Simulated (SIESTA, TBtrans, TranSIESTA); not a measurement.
**Sn chain with one H atom in line: electron transport**

Wanted: T(E) and the current-voltage curve of Sn chain with one H atom in line. The current runs along the third cell vector; the first and last atoms are layers of the leads.

Method: PBE, numerical atomic orbitals (SZP), PseudoDojo norm-conserving files converted to PSML; Green functions with half-infinite leads, in the first sound run; inputs show where later runs differ, in SIESTA 5.4.2, TranSIESTA 5.4.2 and TBtrans 5.4.2.

## (1) Starting point

The cell holds 11 atoms: 10 Sn and 1 H. Its edges and angles: a = 9.000 Å, b = 9.000 Å, c = 27.977 Å, α = 90.0°, β = 90.0°, γ = 90.0°. Regions: left electrode layer, 3 atoms (3 Sn); scattering region, 5 atoms (4 Sn and 1 H); right electrode layer, 3 atoms (3 Sn). Vacuum lies along a and b. The structure's axis is c.

As a file:

```xyz
11
Lattice="9.0000 0.0000 0.0000 0.0000 9.0000 0.0000 0.0000 0.0000 27.9768" Properties=species:S:1:pos:R:3
Sn    4.5000    4.5000    1.3750
Sn    4.5000    4.5000    4.1250
Sn    4.5000    4.5000    6.8750
Sn    4.5000    4.5000    9.6250
Sn    4.5000    4.5000   12.3750
H     4.5000    4.5000   13.9884
Sn    4.5000    4.5000   15.6018
Sn    4.5000    4.5000   18.3518
Sn    4.5000    4.5000   21.1018
Sn    4.5000    4.5000   23.8518
Sn    4.5000    4.5000   26.6018
```

## (2) One principal layer of the lead

First the electrode alone: a periodic run of one principal layer, saved for the self-energies. Its Fermi level is the reference for all that follows.

File ELEC.fdf:

```
SystemLabel ELEC
NumberOfAtoms 3
NumberOfSpecies 2
%block ChemicalSpeciesLabel
  1 50 Sn
  2 1 H
%endblock ChemicalSpeciesLabel
LatticeConstant 1.0 Ang
%block LatticeVectors
  9.000000 0.000000 0.000000
  0.000000 9.000000 0.000000
  0.000000 0.000000 8.250000
%endblock LatticeVectors
AtomicCoordinatesFormat Ang
%block AtomicCoordinatesAndAtomicSpecies
  4.500000 4.500000 1.375000 1
  4.500000 4.500000 4.125000 1
  4.500000 4.500000 6.875000 1
%endblock AtomicCoordinatesAndAtomicSpecies
XC.Functional GGA
XC.Authors PBE
PAO.BasisSize SZP
PAO.EnergyShift 0.01 Ry
PAO.SplitNorm 0.15
Mesh.Cutoff 250 Ry
ElectronicTemperature 300 K
Spin non-polarized
MaxSCFIterations 200
SCF.MustConverge true
SCF.DM.Tolerance 0.0001
SCF.H.Tolerance 0.001 eV
SCF.Mixer.Method Pulay
SCF.Mixer.Weight 0.1
SCF.Mixer.History 10
WriteMullikenPop 1
%block kgrid.MonkhorstPack
  1 0 0 0.0
  0 1 0 0.0
  0 0 38 0.0
%endblock kgrid.MonkhorstPack
Diag.ParallelOverK true
TS.HS.Save true
TS.DE.Save true
```

On the command line:

```bash
$ OMP_NUM_THREADS=1 mpirun -n 2 siesta ELEC.fdf > main.lead.out
```

What it wrote:

```text
[set-up: chosen lines alone; mixer, timer, moment and ruler lines and repeats of a warning are left out throughout]
                           *  WELCOME TO SIESTA  *
reinit: Reading from file ELEC.fdf
reinit: System Label: ELEC
Semicore shell(s) with 10 electrons included in the valence for Sn
%block PAO.Basis                 # Define Basis set
# WARNING: This information might be incomplete!
Sn                    4                    # Species label, number of l-shells
 n=5   0   1                         # n, l, Nzeta
   5.669
   1.000
 n=5   1   1                         # n, l, Nzeta
   7.445
   1.000
 n=4   2   1                         # n, l, Nzeta
   3.320
   1.000
 n=5   2   1                         # n, l, Nzeta
   7.445
   1.000
H                     1                    # Species label, number of l-shells
 n=1   0   1 P   1                   # n, l, Nzeta, Polarization, NzetaPol
   5.233
   1.000
%endblock PAO.Basis
siesta: System type = chain
initatomlists: Number of atoms, orbitals, and projectors:      3    42    54
redata: Spin configuration                          = none
redata: Mesh Cutoff                                 =   250.0000 Ry
redata: Max. number of SCF Iter                     =      200
Total number of electrons:    42.000000
siesta: k-grid: Number of k-points = 20
Attempting to read DM from file... Failed...
InitMesh: MESH = 90 x 90 x 80 = 648000
InitMesh: Mesh cutoff (required, used) =   250.000   259.881 Ry
[...]
iscf     Eharris(eV)        E_KS(eV)     FreeEng(eV)     dDmax    Ef(eV) dHmax(eV)
   scf:    1    -6427.275491    -6424.872574    -6424.879818  0.433724 -3.573909  3.132851
   scf:    2    -6424.950267    -6424.911683    -6424.918321  0.007176 -3.660600  2.740084
   scf:    3    -6425.129588    -6425.032947    -6425.039658  0.055709 -4.276295  0.024413
   scf:    4    -6425.032937    -6425.032942    -6425.039651  0.000081 -4.275552  0.029225
   scf:    5    -6425.032860    -6425.032903    -6425.039705  0.000743 -4.276739  0.005156
   scf:    6    -6425.032897    -6425.032900    -6425.039705  0.000069 -4.275926  0.001827
mix: Pulay -- inversion failed, > SVD [rank/size] 3 / 5
   scf:    7    -6425.032904    -6425.032902    -6425.039705  0.000026 -4.276282  0.001835
   scf:    8    -6425.032904    -6425.032903    -6425.039705  0.000007 -4.276349  0.001595
   scf:    9    -6425.032904    -6425.032904    -6425.039705  0.000008 -4.276396  0.001323
   scf:   10    -6425.032905    -6425.032904    -6425.039705  0.000007 -4.276438  0.001080
   scf:   11    -6425.032905    -6425.032905    -6425.039705  0.000006 -4.276474  0.000872
SCF Convergence by DM+H criterion
max |DM_out - DM_in|         :     0.0000057125
max |H_out - H_in|      (eV) :     0.0008724583
SCF cycle converged after 11 iterations
[...]
siesta: E_KS(eV) =            -6425.0329
[...]
Max    0.001688    constrained
[...]
siesta: Final energy (eV):
siesta:  Band Struct. =    -861.516785
siesta:       Kinetic =    3835.545603
siesta:       Hartree =    4121.937545
siesta:         Edftu =       0.000000
siesta:       Eso     =       0.000000
siesta:    Ext. field =       0.000000
siesta:         Exch. =   -1694.890512
siesta:         Corr. =    -100.284989
siesta:     Bulk bias =       0.000000
siesta:   Exch.-corr. =   -1795.175501
siesta:  Ion-electron =  -11920.681227
siesta:       Ion-ion =    -666.659324
siesta:       Ekinion =       0.000000
siesta: D3 dispersion =       0.000000
siesta:         Total =   -6425.032905
siesta:         Fermi =      -4.276474
[...]
WARNING: BASIS_ENTHALPY and BASIS_HARRIS_ENTHALPY files are deprecated. They will be removed in future releases.
[...]
Mulliken Atomic Populations:
Atom #   charge [q] valence [e]  Species
     1    -0.000006   14.000006  Sn
     2     0.000011   13.999989  Sn
     3    -0.000006   14.000006  Sn
--------------------
 Total     0.000000
[...]
Job completed
Job completed
```

Wall time 5 s (2 MPI ranks of Arm Neoverse V2, shared host); peak memory 0.41 GiB.

Numbers from this step:

| Quantity | Value |
| --- | --- |
| free energy | -6425.0397 eV |
| Fermi energy | -4.276 eV |
| orbitals | 42 |
| largest coupling past the next principal layer | 0 eV |

SIESTA lists orbital radii in bohr. The longest on the lead's atoms, 7.45 bohr, is 3.94 Å, so two such orbitals overlap up to 7.88 Å; the nearest atoms of layers two apart are 11.00 Å apart. The projectors of the pseudopotentials let the Hamiltonian reach a little farther than the overlap.

A principal layer may touch only the next one. The stored Hamiltonian has no element past the next layer.

## (3) The junction at zero bias

This step: PBE, numerical atomic orbitals (SZP), PseudoDojo norm-conserving files converted to PSML; open system by non-equilibrium Green functions (TranSIESTA 5.4.2).

The scattering region is made self-consistent with the leads attached; the density comes from a contour in the complex plane, and the charge is free to flow in or out.

File DEV.fdf:

```
SystemLabel DEV
NumberOfAtoms 11
NumberOfSpecies 2
%block ChemicalSpeciesLabel
  1 50 Sn
  2 1 H
%endblock ChemicalSpeciesLabel
LatticeConstant 1.0 Ang
%block LatticeVectors
  9.000000 0.000000 0.000000
  0.000000 9.000000 0.000000
  0.000000 0.000000 27.976800
%endblock LatticeVectors
AtomicCoordinatesFormat Ang
%block AtomicCoordinatesAndAtomicSpecies
  4.500000 4.500000 1.375000 1
  4.500000 4.500000 4.125000 1
  4.500000 4.500000 6.875000 1
  4.500000 4.500000 9.625000 1
  4.500000 4.500000 12.375000 1
  4.500000 4.500000 13.988400 2
  4.500000 4.500000 15.601800 1
  4.500000 4.500000 18.351800 1
  4.500000 4.500000 21.101800 1
  4.500000 4.500000 23.851800 1
  4.500000 4.500000 26.601800 1
%endblock AtomicCoordinatesAndAtomicSpecies
XC.Functional GGA
XC.Authors PBE
PAO.BasisSize SZP
PAO.EnergyShift 0.01 Ry
PAO.SplitNorm 0.15
Mesh.Cutoff 250 Ry
ElectronicTemperature 300 K
Spin non-polarized
MaxSCFIterations 200
SCF.MustConverge true
SCF.DM.Tolerance 0.002
SCF.H.Tolerance 0.03 eV
TS.SCF.DM.Tolerance 0.0001
TS.SCF.H.Tolerance 2.205e-04 Ry
SCF.Mixer.Method Pulay
SCF.Mixer.Weight 0.1
SCF.Mixer.History 10
WriteMullikenPop 1
%block kgrid.MonkhorstPack
  1 0 0 0.0
  0 1 0 0.0
  0 0 6 0.0
%endblock kgrid.MonkhorstPack
%block TS.Elecs
  Left
  Right
%endblock TS.Elecs
%block TS.Elec.Left
  HS ELEC.TSHS
  DM-init bulk
  chemical-potential Left
  semi-inf-direction -A3
  electrode-position 1
  bulk true
  Eta 0.0001 eV
  Out-of-core true
  tbt.Out-of-core false
%endblock TS.Elec.Left
%block TS.Elec.Right
  HS ELEC.TSHS
  DM-init bulk
  chemical-potential Right
  semi-inf-direction +A3
  electrode-position end -1
  bulk true
  Eta 0.0001 eV
  Out-of-core true
  tbt.Out-of-core false
%endblock TS.Elec.Right
%block TS.ChemPots
  Left
  Right
%endblock TS.ChemPots
%block TS.ChemPot.Left
  mu V/2
  contour.eq
    begin
      C-Left
      T-Left
    end
%endblock TS.ChemPot.Left
%block TS.Contour.C-Left
  part circle
  from -50.0 eV + V/2 to -10 kT + V/2
  points 25
  method g-legendre
%endblock TS.Contour.C-Left
%block TS.Contour.T-Left
  part tail
  from prev to inf
  points 10
  method g-fermi
%endblock TS.Contour.T-Left
%block TS.ChemPot.Right
  mu -V/2
  contour.eq
    begin
      C-Right
      T-Right
    end
%endblock TS.ChemPot.Right
%block TS.Contour.C-Right
  part circle
  from -50.0 eV - V/2 to -10 kT - V/2
  points 25
  method g-legendre
%endblock TS.Contour.C-Right
%block TS.Contour.T-Right
  part tail
  from prev to inf
  points 10
  method g-fermi
%endblock TS.Contour.T-Right
TS.Elecs.Neglect.Principal true
TS.Contours.Eq.Pole 2.5 eV
%block TS.Contours.nEq
  neq
%endblock TS.Contours.nEq
%block TS.Contour.nEq.neq
  part line
  from -|V|/2 - 5 kT to |V|/2 + 5 kT
  delta 0.02 eV
  method mid-rule
%endblock TS.Contour.nEq.neq
SaveElectrostaticPotential true
DM.UseSaveDM true
SolutionMethod transiesta
TS.Voltage 0 eV
TS.SCF.dQ.Converge false
TS.Contours.nEq.Eta 0.005 eV
```

On the command line:

```bash
$ OMP_NUM_THREADS=1 mpirun -n 2 siesta DEV.fdf > main.scf0.out
```

What it wrote:

```text
[set-up: chosen lines alone; mixer, timer, moment and ruler lines and repeats of a warning are left out throughout]
                           *  WELCOME TO SIESTA  *
reinit: Reading from file DEV.fdf
reinit: System Label: DEV
Semicore shell(s) with 10 electrons included in the valence for Sn
# WARNING: This information might be incomplete!
siesta: System type = chain
initatomlists: Number of atoms, orbitals, and projectors:     11   144   185
redata: Spin configuration                          = none
redata: Mesh Cutoff                                 =   250.0000 Ry
redata: Max. number of SCF Iter                     =      200
Total number of electrons:   141.000000
siesta: k-grid: Number of k-points = 4
ts: Voltage                                         =    0.0000 Volts
ts: Electronic temperature                          =  300.000000 K
ts: Solution method                                 =    BTD
ts:           >> Electrodes <<
ts: >> Left
ts:   Semi-infinite direction for electrode         = negative wrt. E3
ts:   Chemical shift                                =    0.000000 eV
ts:   Electronic temperature                        =  300.000000 K
ts:   Bulk H, S in electrode region                 =    T
ts: >> Right
ts:   Semi-infinite direction for electrode         = positive wrt. E3
ts:   Chemical shift                                =    0.000000 eV
ts:   Electronic temperature                        =  300.000000 K
ts:   Bulk H, S in electrode region                 =    T
ts:            >> Residual contour <<
ts:    Number of poles                              =   16
ts:          >> Equilibrium contour <<
 Left principal cell is perfect!
 Right principal cell is perfect!
Attempting to read DM, EDM from TSDE file... Failed...
Attempting to read DM from file... Failed...
transiesta: Initialization run using siesta
InitMesh: MESH = 90 x 90 x 270 = 2187000
InitMesh: Mesh cutoff (required, used) =   250.000   257.415 Ry
[...]
iscf     Eharris(eV)        E_KS(eV)     FreeEng(eV)     dDmax    Ef(eV) dHmax(eV)
   scf:    1   -21434.977501   -21429.326453   -21429.346416  0.495072 -3.550006  3.961303
   scf:    2   -21429.623986   -21429.501443   -21429.525972  0.023971 -3.652284  2.935455
   scf:    3   -21429.199605   -21429.527594   -21429.561148  0.051285 -3.783840  4.774540
   scf:    4   -21430.234683   -21429.973187   -21429.994413  0.089969 -4.257258  1.229209
   scf:    5   -21430.040583   -21430.033618   -21430.054894  0.027692 -4.309609  0.205869
   scf:    6   -21430.038250   -21430.036890   -21430.057924  0.005135 -4.332427  0.113881
   scf:    7   -21430.037071   -21430.037452   -21430.058595  0.004592 -4.343737  0.133178
   scf:    8   -21430.038027   -21430.037893   -21430.059223  0.003609 -4.338852  0.022878
   scf:    9   -21430.037882   -21430.037888   -21430.059205  0.000096 -4.339124  0.026732
SCF Convergence by DM+H criterion
max |DM_out - DM_in|         :     0.0000961013
max |H_out - H_in|      (eV) :     0.0267319098
SCF cycle converged after 9 iterations
[...]
*  WELCOME TO TRANSIESTA  *
[...]
transiesta: Initializing bulk DM in electrodes.
[...]
transiesta: Charge distribution, target =    141.00000
Total charge                  [Q]  :    140.98801
Device                        [D]  :     56.15722
Left                          [E1] :    41.12907
Left                 / device [C1] :     0.85086
Right                         [E2] :    41.12907
Right                / device [C2] :     0.85086
Other                         [O]  :      0.87093
Excess charge                [dQ]  : -1.19926E-02
ts-q:         D        E1        C1        E2        C2         dQ
ts-q:    56.159    41.129     0.848    41.129     0.848 -0.168E-01
[...]
iscf     Eharris(eV)        E_KS(eV)     FreeEng(eV)     dDmax    Ef(eV) dHmax(eV)
ts-scf:    1   -25452.103982   -25452.087648   -25452.087648  0.013264 -4.339124  0.129425
ts-q:    56.145    41.129     0.853    41.129     0.853 -0.204E-01
ts-scf:    2   -25452.181020   -25452.136275   -25452.136275  0.006607 -4.339124  0.155357
ts-q:    56.169    41.129     0.854    41.129     0.854  0.626E-02
ts-scf:    3   -25452.404410   -25452.269857   -25452.269857  0.002278 -4.339124  0.058885
ts-q:    56.157    41.129     0.854    41.129     0.854 -0.505E-02
ts-scf:    4   -25452.179849   -25452.225491   -25452.225491  0.001416 -4.339124  0.064231
ts-q:    56.160    41.129     0.856    41.129     0.856  0.870E-03
ts-scf:    5   -25452.355471   -25452.290307   -25452.290307  0.004433 -4.339124  0.021866
ts-q:    56.160    41.129     0.855    41.129     0.855 -0.133E-02
ts-scf:    6   -25452.251725   -25452.271121   -25452.271121  0.000594 -4.339124  0.011916
ts-q:    56.159    41.129     0.855    41.129     0.855 -0.263E-02
ts-scf:    7   -25452.258200   -25452.264721   -25452.264721  0.001019 -4.339124  0.004705
ts-q:    56.160    41.129     0.855    41.129     0.855 -0.776E-03
ts-scf:    8   -25452.287542   -25452.276055   -25452.276055  0.000395 -4.339124  0.006356
ts-q:    56.160    41.129     0.855    41.129     0.855 -0.182E-03
ts-scf:    9   -25452.282215   -25452.279110   -25452.279110  0.000159 -4.339124  0.009092
ts-q:    56.159    41.129     0.855    41.129     0.855 -0.151E-02
ts-scf:   10   -25452.261647   -25452.270438   -25452.270438  0.000249 -4.339124  0.001612
ts-q:    56.159    41.129     0.855    41.129     0.855 -0.193E-02
ts-scf:   11   -25452.264789   -25452.267632   -25452.267632  0.000063 -4.339124  0.000545
SCF Convergence by DM+H criterion
max |DM_out - DM_in|         :     0.0000633982
max |H_out - H_in|      (eV) :     0.0005445572
     Q(TS) - Q(dev)          :    -0.0019318479
SCF cycle converged after 11 iterations
[...]
siesta: E_KS(eV) =           -21430.0543
[...]
Max    3.798966    constrained
[...]
Max    3.798966    constrained
[...]
transiesta: Charge distribution, target =    141.00000
Total charge                  [Q]  :    140.99807
Device                        [D]  :     56.15923
Left                          [E1] :    41.12907
Left                 / device [C1] :     0.85489
Right                         [E2] :    41.12907
Right                / device [C2] :     0.85489
Other                         [O]  :      0.87093
Excess charge                [dQ]  : -1.93185E-03
[...]
siesta: Final energy (eV):
siesta:  Band Struct. =   -2899.885965
siesta:       Kinetic =   12798.716947
siesta:       Hartree =   13749.344135
siesta:         Edftu =       0.000000
siesta:       Eso     =       0.000000
siesta:    Ext. field =       0.000000
siesta:         Exch. =   -5658.774593
siesta:         Corr. =    -335.128993
siesta:     Bulk bias =       0.000000
siesta:   Exch.-corr. =   -5993.903586
siesta:  Ion-electron =  -39783.410741
siesta:       Ion-ion =   -2200.801023
siesta:       Ekinion =       0.000000
siesta: D3 dispersion =       0.000000
siesta:         Total =  -21430.054268
ts:         E-dN  =       0.000000
ts:     Band Stru =   -1178.391006
ts:       Kinetic =    5131.886656
ts:      Ion-elec =  -36138.793814
ts:         Total =  -25452.267632
siesta:         Fermi =      -4.339124
siesta: Atomic forces (eV/Ang):
siesta:      1    0.000000   -0.000000   -0.000598
siesta:      2    0.000000   -0.000000   -0.007375
siesta:      3   -0.000000    0.000000   -0.152352
siesta:      4    0.000000   -0.000000    0.325456
siesta:      5   -0.000000    0.000000   -3.798966
siesta:      6    0.000000   -0.000000    0.000000
siesta:      7    0.000000    0.000000    3.798966
siesta:      8   -0.000000   -0.000000   -0.325456
siesta:      9    0.000000   -0.000000    0.152352
siesta:     10    0.000000   -0.000000    0.007375
siesta:     11   -0.000000    0.000000    0.000598
siesta: ----------------------------------------
siesta:    Tot    0.000000   -0.000000    0.000000
[...]
WARNING: BASIS_ENTHALPY and BASIS_HARRIS_ENTHALPY files are deprecated. They will be removed in future releases.
[...]
Mulliken Atomic Populations:
Atom #   charge [q] valence [e]  Species
     1    -0.000006   14.000006  Sn
     2     0.000150   13.999850  Sn
     3     0.007879   13.992121  Sn
     4    -0.024472   14.024472  Sn
     5     0.379902   13.620098  Sn
     6    -0.724975    1.724975  H
     7     0.379902   13.620098  Sn
     8    -0.024472   14.024472  Sn
     9     0.007879   13.992121  Sn
    10     0.000150   13.999850  Sn
    11    -0.000006   14.000006  Sn
--------------------
 Total     0.001932
[...]
dhscf: Vacuum level (max, mean) =    0.044591    0.014244 eV
[...]
Job completed
Job completed
```

Elapsed: 24 s, on 2 MPI ranks; peak memory 0.68 GiB.

This step gave:

```
orbitals                         : 144
excess charge of the open region : -0.00193 e
```

The open region is not held to a fixed charge; it ends 0.0019 electron under neutrality, which is small. The largest force on an atom between the electrode layers and over 3 Å from them is 3.8 eV/Å, so this geometry lies far from its minimum at this level.

(Continued in part 2 of 4.)

[Logs are printed without paths, hosts, clocks, repeated set-up lines and the standing remarks that a program may print on its own settings, such as how far it seeks lower states.]

[Hosts, paths, dates, database ids (printed as entryN), source tags and the programs' standing remarks are cut or masked in the printed files.]

[The hand estimate by Mott's formula is printed only where it lies within 25 % of the full integral.]
